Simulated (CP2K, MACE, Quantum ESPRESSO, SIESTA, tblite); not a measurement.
# Ti(0001) on Si(111), film 2.3 A thick (50 atoms): one interaction energy, many methods

How much energy holds the two parts of Ti(0001) on Si(111), film 2.3 A thick (50 atoms) together at one geometry, and how far do cheaper bases, tight binding and learned potentials lie from plane waves?

The results are calculated values.

### Step 1. The structure

The cell holds 50 atoms (32 Si, 14 Ti and 4 H), with edges of 7.73, 7.73 and 28.79 Å. Recipe: Ti(0001) slab, 1 repeats (2.3 Å between outer planes), strained in the plane by up to 0.2 % to a cell of 52 Å^2 of Si(111) (4 repeats); H on the bottom face; 14 Å of vacuum, lowest layers held; starting gap 2.2 Å. Of 4 lateral registries the lowest after a short relaxation was kept. Relaxed with the MACE-MP-0b2 potential. Lattice constants are starting values near those of PBE. Regions: Si, 36 atoms; Ti, 14 atoms.

### Step 2. The reference input

Quantum ESPRESSO 7.5: Kohn-Sham DFT, PBE+D3(BJ), SSSP efficiency 1.3.0 pseudopotentials, plane waves. Its input, pw.in, for the unchanged cell:

```
&control
  calculation = 'scf'
  pseudo_dir = './pseudo'
  outdir = './tmp'
  disk_io = 'none'
  tprnfor = .true.
/
&system
  ibrav = 0
  nat = 50
  ntyp = 3
  ecutwfc = 60
  ecutrho = 480
  nosym = .true.
  occupations = 'smearing'
  smearing = 'fd'
  degauss = 0.003675
  vdw_corr = 'dft-d3'
  dftd3_version = 4
  dftd3_threebody = .false.
/
&electrons
  conv_thr = 2.5e-07
  electron_maxstep = 100
  mixing_beta = 0.2
  mixing_mode = 'local-TF'
  diagonalization = 'david'
/
ATOMIC_SPECIES
Si 28.085 Si.upf
Ti 47.867 Ti.upf
H 1.008 H.upf
CELL_PARAMETERS angstrom
7.73433 0.00000 0.00000
-3.86717 6.69813 0.00000
0.00000 0.00000 28.78697
ATOMIC_POSITIONS crystal
Si 0.66995 0.83151 0.26850
Si 0.33185 0.66925 0.29469
Si 0.33811 0.67049 0.37798
Si 0.00551 0.50496 0.40610
[... 44 atom lines left out ...]
H 0.16824 0.83374 0.21751
H 0.16861 0.33403 0.21793
K_POINTS gamma
```

```console
$ OMP_NUM_THREADS=1 mpirun -np 4 pw.x -in pw.in > output.txt
```

Run time: 11 min. Hardware: 4 MPI ranks of Arm Neoverse V2, shared host; peak memory 5 GiB.

It converged with an r.m.s. force component of 0.36 eV/Å.

### Step 3. Programs and settings

The levels share the cells and solve them as single points, though not every level runs every cell. CPU time is summed over a level's finished runs, on a host shared with the other runs, so it is rough; the force column is the median over cells of the r.m.s. difference of force components from the reference.

```
                       level                      basis or training data  k-points  runs finished  CPU time  peak memory (GiB)  force difference (meV/Å)
              QE, PBE+D3(BJ)     plane waves, SSSP efficiency, 60/480 Ry         Γ         6 of 7     3.9 h                5.0                 reference
CP2K double zeta, PBE+D3(BJ)  DZVP-MOLOPT-SR, GTH-PBE potentials, 800 Ry         Γ         9 of 9         -                  -                        40
    CP2K double zeta, PBE+D4  DZVP-MOLOPT-SR, GTH-PBE potentials, 800 Ry         Γ         9 of 9         -                  -                        49
                     QE, PBE     plane waves, SSSP efficiency, 60/480 Ry         Γ         3 of 3    67 min                  5                        35
             tblite GFN1-xTB  tight binding with its own dispersion term         Γ         4 of 7         -                  -                       436
           MACE MP-0b2 small          trained on PBE(+U) plane-wave data         -         7 of 7         -                  -                       305
          MACE MP-0b3 medium          trained on PBE(+U) plane-wave data         -         7 of 7         -                  -                       424
```

Runs without a converged result: tblite GFN1-xTB, 3 single points (not converged); QE, PBE+D3(BJ), 1 single point (cut at the time limit). A level enters a table below only where it finished every cell that the table needs.

The reference's own r.m.s. force component runs from 355 to 830 meV/Å over these cells.

### Step 4. Interaction energy

Whole cell less its two parts, each frozen at its place in the whole and solved in the same cell at the same level, so that each level's energy zero cancels. The face is 51.81 Å²; the nearest atoms of the two parts stand 2.48 Å apart. Counterpoise: each part solved again with the other's basis functions left in place, without its atoms.

| level | interaction (eV) | per area (meV/Å²) | with counterpoise (meV/Å²) | pairwise dispersion term (meV/Å²) | the rest (meV/Å²) | net force on the upper part, outwards (eV/Å) |
| --- | --- | --- | --- | --- | --- | --- |
| QE, PBE+D3(BJ) | -18.264 | -352.5 | - | -62.7 | -289.8 | -2.30 |
| CP2K double zeta, PBE+D3(BJ) | -18.189 | -351.1 | -346.1 | -62.3 | -288.8 | -2.07 |
| CP2K double zeta, PBE+D4 | -16.681 | -322.0 | -317.0 | -33.2 | -288.8 | -1.57 |
| QE, PBE | -15.015 | -289.8 | - | - | - | -0.91 |
| MACE MP-0b2 small | -14.457 | -279.1 | - | - | - | 0.12 |
| MACE MP-0b3 medium | -9.358 | -180.6 | - | - | - | 3.81 |

The rest is the uncorrected interaction less the dispersion term. Worked for the reference: -27742.2855 eV for the whole, less -5019.0837 and -22704.9378 eV for the parts, leaves -18.2640 eV; over 51.81 Å² that is -352.5 meV/Å², or -5.65 J/m².

### Step 5. Moving the upper part

The upper part is moved rigidly along the normal; energies are in meV/Å², less that of the unmoved cell at the same level, with no counterpoise.

| level | -0.3 Å | +0.4 Å | +1.2 Å | +3 Å |
| --- | --- | --- | --- | --- |
| QE, PBE+D3(BJ) | 28.78 | 53.35 | 176.25 | - |
| CP2K double zeta, PBE+D3(BJ) | 30.24 | 51.54 | 171.35 | 316.27 |
| CP2K double zeta, PBE+D4 | 33.14 | 47.78 | 157.66 | 294.77 |
| MACE MP-0b2 small | 38.85 | 35.82 | 157.73 | 278.28 |
| MACE MP-0b3 medium | 49.38 | 8.67 | 135.00 | 185.11 |

### Step 6. What came out

With plane waves (PBE+D3(BJ)) the parts bind by 352.5 meV/Å² at this geometry: the dispersion term gives -62.7 and the rest -289.8 meV/Å². The reference's net force on the upper part is 2.3 eV/Å towards the lower one, so its minimum lies at another spacing. CP2K double zeta, PBE+D3(BJ) gives -351.1 meV/Å²; counterpoise takes 5.0 off the binding and leaves -346.1, farther from the reference.

CP2K double zeta, PBE+D3(BJ) shares the reference's dispersion term within 1 meV/Å², so agreement with it tests only the rest. The net force on the upper part has the other sign in MACE MP-0b2 small and MACE MP-0b3 medium. QE, PBE gives -289.8 meV/Å², which is the reference less its dispersion term, as it must be. Other functionals: CP2K double zeta, PBE+D4 -322.0 (-317.0 with counterpoise) meV/Å², to be set against -351.1 (-346.1 with counterpoise) for PBE+D3(BJ) in the same program and basis. The learned potentials give -279.1 (MACE MP-0b2 small) and -180.6 (MACE MP-0b3 medium) meV/Å². They carry no dispersion term, so the fair yardstick is the reference without it, -289.8 meV/Å². MACE MP-0b2 small and MACE MP-0b3 medium lie over 10 meV/Å² from it. Among the positions run, the reference is lowest at the unmoved cell.

Caveats: The parts are frozen, so their deformation isn't counted. Without counterpoise, atom-centred bases tend to overbind, since each part borrows the other's functions; counterpoise can overcorrect a small basis. The parts also feel their periodic images across the vacuum, and no dipole correction is made. No level relaxed the geometry, so these aren't equilibrium binding energies. The reference samples only Γ, in a cell whose shortest periodic width is 7 Å. The reference isn't exact: its cutoffs and mesh weren't converged further here. The learned potentials mimic data converged in k, so the sampling error of the reference's coarse mesh counts against them here, while programs on the same mesh share it. CP2K warns in some runs that its smearing reaches the highest orbitals computed, so too few empty orbitals were added. The reference has no spin polarisation, so local moments can't form. Where levels are smeared, the DFT runs use Fermi–Dirac occupations at 580 K (0.05 eV), and energies are free energies.

[Logs are printed without paths, hosts, clocks, repeated set-up lines and the standing remarks that a program may print on its own settings, such as how far it seeks lower states.]

[Hosts, paths, dates, database ids (printed as entryN), source tags and the programs' standing remarks are cut or masked in the printed files.]
